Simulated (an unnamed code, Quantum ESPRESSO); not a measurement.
# The work function of Na(110), 5 layers, one monolayer of Ga on hollow sites, level by level, part 3 of 7

Aim: the work function of each face of Na(110), 5 layers, one monolayer of Ga on hollow sites, and how it moves with functional, pseudopotentials and boundary condition.

Quantum ESPRESSO 7.5; plane-wave DFT, PBE, GBRV ultrasoft pseudopotentials; geometry and cross-check by the unnamed code with PAW datasets.

So far. Step 4 (Electrostatic potential): The vacuum is flat to 1.3 meV/Å, so its level is well defined. Inside the slab the curve depends on the local part of the pseudopotentials; only the vacuum level has a meaning of its own. Step 5 (Planar and running averages): Where the running mean is not flat inside, average.x's window, rounded to the grid, doesn't match the spacings there.

## (6) Valence density

plot_num = 0 writes the valence density.

File rho.in:

```
&inputpp
  prefix = 'scf'
  outdir = './out'
  filplot = 'rho.dat'
  plot_num = 0
/
```

Started as:

```
$ OMP_NUM_THREADS=1 mpirun -n 4 pp.x -in rho.in > rho.out
```

Log:

```text
[banner, memory and clock lines left out]
Program POST-PROC v.7.5 starts

          URL

     ./out/scf.save/

     IMPORTANT: XC functional enforced from input :
     Exchange-correlation= PBE
                           (   1   4   3   4   0   0   0)
     Any further DFT definition will be discarded
     Please, verify this is what you really want

     negative rho (up, down):  1.433E-04 0.000E+00

     Adding external electric field

     Computed dipole along edir(3) :
        Dipole               -0.1324 Ry au,         -0.3366 Debye
        Dipole field         -0.0006 Ry au,

        Potential amp.        0.0707 Ry
        Total length         56.1734 bohr

     Calling punch_plot, plot_num =   0
     Writing data to file  rho.dat
     Message from routine chdens:
     namelist plot not found or invalid, exiting
```

Numbers from this step:

| Item | Value |
| --- | --- |
| electrons by integration | 64.00 e |

The valence density, planar mean oscillates, so the rows of the table below give means over windows of 2.98 Å about each position, cut where the curve ends. Its maxima inside the range that stand out by 2 % of the span (Å: e/Å³): 8.3: 1.02, 11.2: 1.01, 14.3: 1.01, 17.2: 1.02, 20.2: 1.01, 22.6: 2.25. Its minima: 10.0: 0.0294, 12.8: 0.0296, 15.7: 0.0299, 18.8: 0.0281, 21.2: 0.0605.

Mean over planes. The valence density, planar mean by z; means over each step:

```
z (Å)  valence density, planar mean (e/Å³)
 1.49                               3.0e-6
 4.47                               7.3e-4
 7.45                                0.226
10.43                                0.238
13.41                                0.238
16.39                                0.239
19.37                                0.239
22.35                                0.510
25.33                              0.00508
28.31                               5.3e-6
```

Valence density in the ca plane at fractional y = 0.000, with atoms of Na within 0.2 Å of it. It is the smooth field of the valence electrons, not physical close to the nuclei.

Ten steps, logarithmic in the rise over the least value, from '0' (0 e/Å³) to '9' (26 e/Å³), each cell a mean:
```
15873000000000000389720000000000000000000000
02431000000000000256410000000000000000000000
00000000000000000011100000000000000000000000
00000000000000000000000000000000000000000000
00000000000000000000000000000000000000000000
00000000000000000000000000000000000000000000
00000000000000000000000000000000000000000000
01210000000000000001000000000000000000000000
14762000000000000134310000000000000000000000
26984000000000000379620000000000000000000000
```
Columns run along c (16.0 Å, from fractional 0.43 to 0.95 of the cell), rows up along a (3.7 Å). Atoms in or near the plane, at fractional coordinates: Na at (0.46, 0.00), Na at (0.65, 0.97).

The density integrates to 64.000 electrons, as the 64 of the input ask.

## (7) Projected density of states

Projections on atomic orbitals tell which layers and orbitals hold the states near the zero of energy.

File pdos.in:

```
&projwfc
  prefix = 'scf'
  outdir = './out'
  filpdos = 'pdos'
  Emin = -8.277
  Emax = 3.723
  DeltaE = 0.1
  ngauss = 0
  degauss = 0.01
/
```

Started as:

```
$ OMP_NUM_THREADS=1 mpirun -n 4 projwfc.x -in pdos.in > pdos.out
```

Log:

```text
[banner, memory and clock lines left out]
Program PROJWFC v.7.5 starts

          URL

     ./out/scf.save/

     IMPORTANT: XC functional enforced from input :
     Exchange-correlation= PBE
                           (   1   4   3   4   0   0   0)
     Any further DFT definition will be discarded
     Please, verify this is what you really want

     negative rho (up, down):  1.433E-04 0.000E+00

     Adding external electric field

     Computed dipole along edir(3) :
        Dipole               -0.1324 Ry au,         -0.3366 Debye
        Dipole field         -0.0006 Ry au,

        Potential amp.        0.0707 Ry
        Total length         56.1734 bohr

     Gaussian broadening (read from input): ngauss,degauss=   0    0.010000

     Calling projwave ....
     one sub-group per band group will be used

     linear algebra parallelized on   4 procs

  Problem Sizes
  natomwfc =           37
  nx       =           19
  nbnd     =           38
  nkstot   =           34
  npwx     =         2965
  nkb      =           83

     Atomic states used for projection
     (read from pseudopotential files):

     state #   1: atom   1 (Na ), wfc  1 (l=0 m= 1)
     state #   2: atom   1 (Na ), wfc  2 (l=1 m= 1)
     state #   3: atom   1 (Na ), wfc  2 (l=1 m= 2)
     state #   4: atom   1 (Na ), wfc  2 (l=1 m= 3)
     state #   5: atom   1 (Na ), wfc  3 (l=0 m= 1)
     state #   6: atom   2 (Na ), wfc  1 (l=0 m= 1)
     state #   7: atom   2 (Na ), wfc  2 (l=1 m= 1)
     state #   8: atom   2 (Na ), wfc  2 (l=1 m= 2)
     state #   9: atom   2 (Na ), wfc  2 (l=1 m= 3)
     state #  10: atom   2 (Na ), wfc  3 (l=0 m= 1)
     state #  11: atom   3 (Na ), wfc  1 (l=0 m= 1)
     state #  12: atom   3 (Na ), wfc  2 (l=1 m= 1)
     state #  13: atom   3 (Na ), wfc  2 (l=1 m= 2)
     state #  14: atom   3 (Na ), wfc  2 (l=1 m= 3)
     state #  15: atom   3 (Na ), wfc  3 (l=0 m= 1)
     state #  16: atom   4 (Na ), wfc  1 (l=0 m= 1)
     state #  17: atom   4 (Na ), wfc  2 (l=1 m= 1)
     state #  18: atom   4 (Na ), wfc  2 (l=1 m= 2)
     state #  19: atom   4 (Na ), wfc  2 (l=1 m= 3)
     state #  20: atom   4 (Na ), wfc  3 (l=0 m= 1)
     state #  21: atom   5 (Na ), wfc  1 (l=0 m= 1)
     state #  22: atom   5 (Na ), wfc  2 (l=1 m= 1)
     state #  23: atom   5 (Na ), wfc  2 (l=1 m= 2)
     state #  24: atom   5 (Na ), wfc  2 (l=1 m= 3)
     state #  25: atom   5 (Na ), wfc  3 (l=0 m= 1)
     state #  26: atom   6 (Ga ), wfc  1 (l=1 m= 1)
     state #  27: atom   6 (Ga ), wfc  1 (l=1 m= 2)
     state #  28: atom   6 (Ga ), wfc  1 (l=1 m= 3)
     state #  29: atom   6 (Ga ), wfc  2 (l=2 m= 1)
     state #  30: atom   6 (Ga ), wfc  2 (l=2 m= 2)
     state #  31: atom   6 (Ga ), wfc  2 (l=2 m= 3)
     state #  32: atom   6 (Ga ), wfc  2 (l=2 m= 4)
     state #  33: atom   6 (Ga ), wfc  2 (l=2 m= 5)
     state #  34: atom   6 (Ga ), wfc  3 (l=0 m= 1)
     state #  35: atom   6 (Ga ), wfc  4 (l=1 m= 1)
     state #  36: atom   6 (Ga ), wfc  4 (l=1 m= 2)
     state #  37: atom   6 (Ga ), wfc  4 (l=1 m= 3)

[... projections of each state ...]
Lowdin Charges:

     Atom #   1: total charge =   8.9677, s =  2.9684,
     Atom #   1: total charge =   8.9677, p =  5.9993, pz=  1.9998, px=  1.9997, py=  1.9998,
     Atom #   1: total charge =   8.9677, d =  0.0000, dz2=  0.0000, dxz=  0.0000, dyz=  0.0000, dx2-y2=  0.0000, dxy=  0.0000,
     Atom #   2: total charge =   8.9574, s =  2.9580,
     Atom #   2: total charge =   8.9574, p =  5.9994, pz=  1.9998, px=  1.9998, py=  1.9998,
     Atom #   2: total charge =   8.9574, d =  0.0000, dz2=  0.0000, dxz=  0.0000, dyz=  0.0000, dx2-y2=  0.0000, dxy=  0.0000,
     Atom #   3: total charge =   8.9656, s =  2.9663,
     Atom #   3: total charge =   8.9656, p =  5.9993, pz=  1.9998, px=  1.9998, py=  1.9997,
     Atom #   3: total charge =   8.9656, d =  0.0000, dz2=  0.0000, dxz=  0.0000, dyz=  0.0000, dx2-y2=  0.0000, dxy=  0.0000,
     Atom #   4: total charge =   8.9534, s =  2.9543,
     Atom #   4: total charge =   8.9534, p =  5.9992, pz=  1.9997, px=  1.9997, py=  1.9997,
     Atom #   4: total charge =   8.9534, d =  0.0000, dz2=  0.0000, dxz=  0.0000, dyz=  0.0000, dx2-y2=  0.0000, dxy=  0.0000,
     Atom #   5: total charge =   8.7805, s =  2.7830,
     Atom #   5: total charge =   8.7805, p =  5.9976, pz=  1.9989, px=  1.9996, py=  1.9990,
     Atom #   5: total charge =   8.7805, d =  0.0000, dz2=  0.0000, dxz=  0.0000, dyz=  0.0000, dx2-y2=  0.0000, dxy=  0.0000,
     Atom #   6: total charge =  19.1544, s =  1.8151,
     Atom #   6: total charge =  19.1544, p =  7.3407, pz=  2.3656, px=  2.5346, py=  2.4405,
     Atom #   6: total charge =  19.1544, d =  9.9985, dz2=  1.9997, dxz=  1.9998, dyz=  1.9997, dx2-y2=  1.9997, dxy=  1.9996,
     Spilling Parameter:   0.0035
```

This step gave:

| Property | Result |
| --- | --- |
| spilling of the projection | 0.0035 |

Projected DOS an atom over height of the atomic layer and energy from the Fermi level. Columns are the atomic layers from the bottom up.

Ten even steps from '_' (0.00 states/eV) to '@' (1.45 states/eV), each cell a mean:
```
....::....@@
::........%%
----::--..##
------::..++
--::::::::@@
--::..::::++
::::--::..::
::..::::..__
........____
__......____
____________
____________
____________
__________==
__________**
__________**
__________--
__________==
__________::
____________
____________
____________
```
Columns: height of the atomic layer (Å) from 8.3 to 22.6 (not evenly spaced); rows upwards: energy from the Fermi level (eV) from -8.00 to 1.40.

The atomic orbitals miss 0.4 % of the occupied states; for empty states the projections can miss much more.

## (8) Self-consistent run, with startingpot = atomic

A first try, with the settings that serve most slabs.

File esm.try.in:

```
&control
  prefix = 'esm'
  outdir = './out'
  pseudo_dir = './pseudo'
  calculation = 'scf'
  tprnfor = .true.
/
&system
  ibrav = 0
  nat = 6
  ntyp = 2
  ecutwfc = 40
  ecutrho = 200
  occupations = 'smearing'
  smearing = 'mv'
  degauss = 0.02
  assume_isolated = 'esm'
  esm_bc = 'bc1'
/
&electrons
  conv_thr = 1e-07
  mixing_beta = 0.4
  electron_maxstep = 120
  mixing_mode = 'local-TF'
/
ATOMIC_SPECIES
  Na  22.9898  na_pbe_v1.5.uspp.F.UPF
  Ga  69.7230  ga_pbe_v1.4.uspp.F.UPF
CELL_PARAMETERS angstrom
  2.99106168440000 -2.11500000000000 0.00000000000000
  2.99106168440000 2.11500000000000 0.00000000000000
  0.00000000000000 0.00000000000000 30.96424673770000
ATOMIC_POSITIONS crystal
  Na  0.000000000000 0.000000000000 -0.230332585327
  Na  0.500000000000 0.500000000000 -0.133735315927
  Na  0.000000000000 0.000000000000 -0.037138046427
  Na  0.485208392528 0.485208392528 0.058476002636
  Na  -0.031943388311 -0.031943388311 0.155202664571
  Ga  0.409922980898 0.409922980898 0.230332585327
K_POINTS automatic
  8 8 1 0 0 0
```

Started as:

```
$ OMP_NUM_THREADS=1 mpirun -n 4 pw.x -nk 4 -in esm.try.in > esm.try.out
```

Log:

```text
[banner, memory and clock lines left out]
Program PWSCF v.7.5 starts

          URL

     Message from routine setup:
     using ibrav=0 with symmetry is DISCOURAGED, use correct ibrav instead

     G-vector sticks info

     bravais-lattice index     =            0
     lattice parameter (alat)  =       6.9226  a.u.
     unit-cell volume          =    2643.7651 (a.u.)^3
     number of atoms/cell      =            6
     number of atomic types    =            2
     number of electrons       =        64.00
     number of Kohn-Sham states=           38
     kinetic-energy cutoff     =      40.0000  Ry
     charge density cutoff     =     200.0000  Ry
     scf convergence threshold =      1.0E-07
     mixing beta               =       0.4000
     number of iterations used =            8  local-TF  mixing
     Exchange-correlation=  SLA  PW   PBX  PBC
                           (   1   4   3   4   0   0   0)

     Effective Screening Medium Method
     Boundary Conditions: Vacuum-Slab-Vacuum
     total charge in unit cell        =   0.0000
     grid points for fit at edges     =        4

     celldm(1)=   6.922610  celldm(2)=   0.000000  celldm(3)=   0.000000
     celldm(4)=   0.000000  celldm(5)=   0.000000  celldm(6)=   0.000000

     crystal axes: (cart. coord. in units of alat)
               a(1) = (   0.816497  -0.577350   0.000000 )
               a(2) = (   0.816497   0.577350   0.000000 )
               a(3) = (   0.000000   0.000000   8.452584 )

     reciprocal axes: (cart. coord. in units 2 pi/alat)
               b(1) = (  0.612372 -0.866025  0.000000 )
               b(2) = (  0.612372  0.866025 -0.000000 )
               b(3) = ( -0.000000  0.000000  0.118307 )

     PseudoPot. # 1 for Na read from file:
     ./pseudo/na_pbe_v1.5.uspp.F.UPF
     Pseudo is Ultrasoft, Zval =  9.0
     Generated by new atomic code, or converted to UPF format
     Using radial grid of  819 points,  5 beta functions with:
                l(1) =   0
                l(2) =   0
                l(3) =   1
                l(4) =   1
                l(5) =   2
     Q(r) pseudized with  8 coefficients,  rinner =    1.250   1.250   1.250
                                                       1.250   1.250

     PseudoPot. # 2 for Ga read from file:
     ./pseudo/ga_pbe_v1.4.uspp.F.UPF
     Pseudo is Ultrasoft + core correction, Zval = 19.0
     Generated by new atomic code, or converted to UPF format
     Using radial grid of  871 points,  6 beta functions with:
                l(1) =   0
                l(2) =   0
                l(3) =   1
                l(4) =   1
                l(5) =   2
                l(6) =   2
     Q(r) pseudized with  8 coefficients,  rinner =    1.250   1.250   1.250
                                                       1.250   1.250

     atomic species   valence    mass     pseudopotential
[...]
iteration #112     ecut=    40.00 Ry     beta= 0.40
     Davidson diagonalization with overlap
     ethr =  1.00E-02,  avg # of iterations =  1.0

     negative rho (up, down):  2.842E-01 0.000E+00

     total energy              =    -889.07631080 Ry
     estimated scf accuracy    <      47.86522002 Ry

     iteration #113     ecut=    40.00 Ry     beta= 0.40
     Davidson diagonalization with overlap
     ethr =  1.00E-02,  avg # of iterations =  2.6

     negative rho (up, down):  5.667E-01 0.000E+00

     total energy              =    -892.15595559 Ry
     estimated scf accuracy    <      34.23858143 Ry

     iteration #114     ecut=    40.00 Ry     beta= 0.40
     Davidson diagonalization with overlap
     ethr =  1.00E-02,  avg # of iterations =  1.2

     negative rho (up, down):  8.757E-01 0.000E+00

     total energy              =    -894.31826166 Ry
     estimated scf accuracy    <      32.15430788 Ry

     iteration #115     ecut=    40.00 Ry     beta= 0.40
     Davidson diagonalization with overlap
     ethr =  1.00E-02,  avg # of iterations =  1.0

     negative rho (up, down):  5.119E-01 0.000E+00

     total energy              =    -893.71658023 Ry
     estimated scf accuracy    <      77.10874836 Ry

     iteration #116     ecut=    40.00 Ry     beta= 0.40
     Davidson diagonalization with overlap
     ethr =  1.00E-02,  avg # of iterations =  1.0

     negative rho (up, down):  2.338E-01 0.000E+00

     total energy              =    -894.31852087 Ry
     estimated scf accuracy    <      41.25372810 Ry

     iteration #117     ecut=    40.00 Ry     beta= 0.40
     Davidson diagonalization with overlap
     ethr =  1.00E-02,  avg # of iterations =  1.0

     negative rho (up, down):  2.898E-01 0.000E+00

     total energy              =    -894.99254895 Ry
     estimated scf accuracy    <     127.12010651 Ry

     iteration #118     ecut=    40.00 Ry     beta= 0.40
     Davidson diagonalization with overlap
     ethr =  1.00E-02,  avg # of iterations =  1.0

     negative rho (up, down):  2.172E-01 0.000E+00

     total energy              =    -896.32095391 Ry
     estimated scf accuracy    <     134.74082320 Ry

     iteration #119     ecut=    40.00 Ry     beta= 0.40
     Davidson diagonalization with overlap
     ethr =  1.00E-02,  avg # of iterations =  1.0

     negative rho (up, down):  2.123E-01 0.000E+00

     total energy              =    -896.04796350 Ry
     estimated scf accuracy    <     156.88235590 Ry

     iteration #120     ecut=    40.00 Ry     beta= 0.40
     Davidson diagonalization with overlap
     ethr =  1.00E-02,  avg # of iterations =  1.0

     negative rho (up, down):  2.093E-01 0.000E+00

     total energy              =    -896.02218896 Ry
     estimated scf accuracy    <     155.83836370 Ry

     End of self-consistent calculation

     convergence NOT achieved after 120 iterations: stopping

     XML data file, charge density

Note: The following floating-point exceptions are signalling: IEEE_DIVIDE_BY_ZERO IEEE_OVERFLOW_FLAG IEEE_UNDERFLOW_FLAG
Note: The following floating-point exceptions are signalling: IEEE_DIVIDE_BY_ZERO IEEE_OVERFLOW_FLAG IEEE_UNDERFLOW_FLAG
Note: The following floating-point exceptions are signalling: IEEE_DIVIDE_BY_ZERO IEEE_OVERFLOW_FLAG IEEE_UNDERFLOW_FLAG
Note: The following floating-point exceptions are signalling: IEEE_DIVIDE_BY_ZERO IEEE_OVERFLOW_FLAG IEEE_UNDERFLOW_FLAG
```

The run ended without convergence. The estimated SCF accuracy went from 2.51e+03 Ry in the first cycle kept to 6.72 Ry at best and 156 Ry in the last.

From atomic densities this run did not converge under open boundaries; a start from the density of a periodic run is one way round.

(Part 3 of 7 ends here.)

[Logs are printed without paths, hosts, clocks, repeated set-up lines and the standing remarks that a program may print on its own settings, such as how far it seeks lower states.]

[Hosts, paths, dates, database ids (printed as entryN), source tags and the programs' standing remarks are cut or masked in the printed files.]

[Maps of the electrostatic potential energy from the unnamed code leave out the sawtooth potential of an applied field or a dipole correction, so their vacuum need not be flat; planar profiles and work functions include it.]
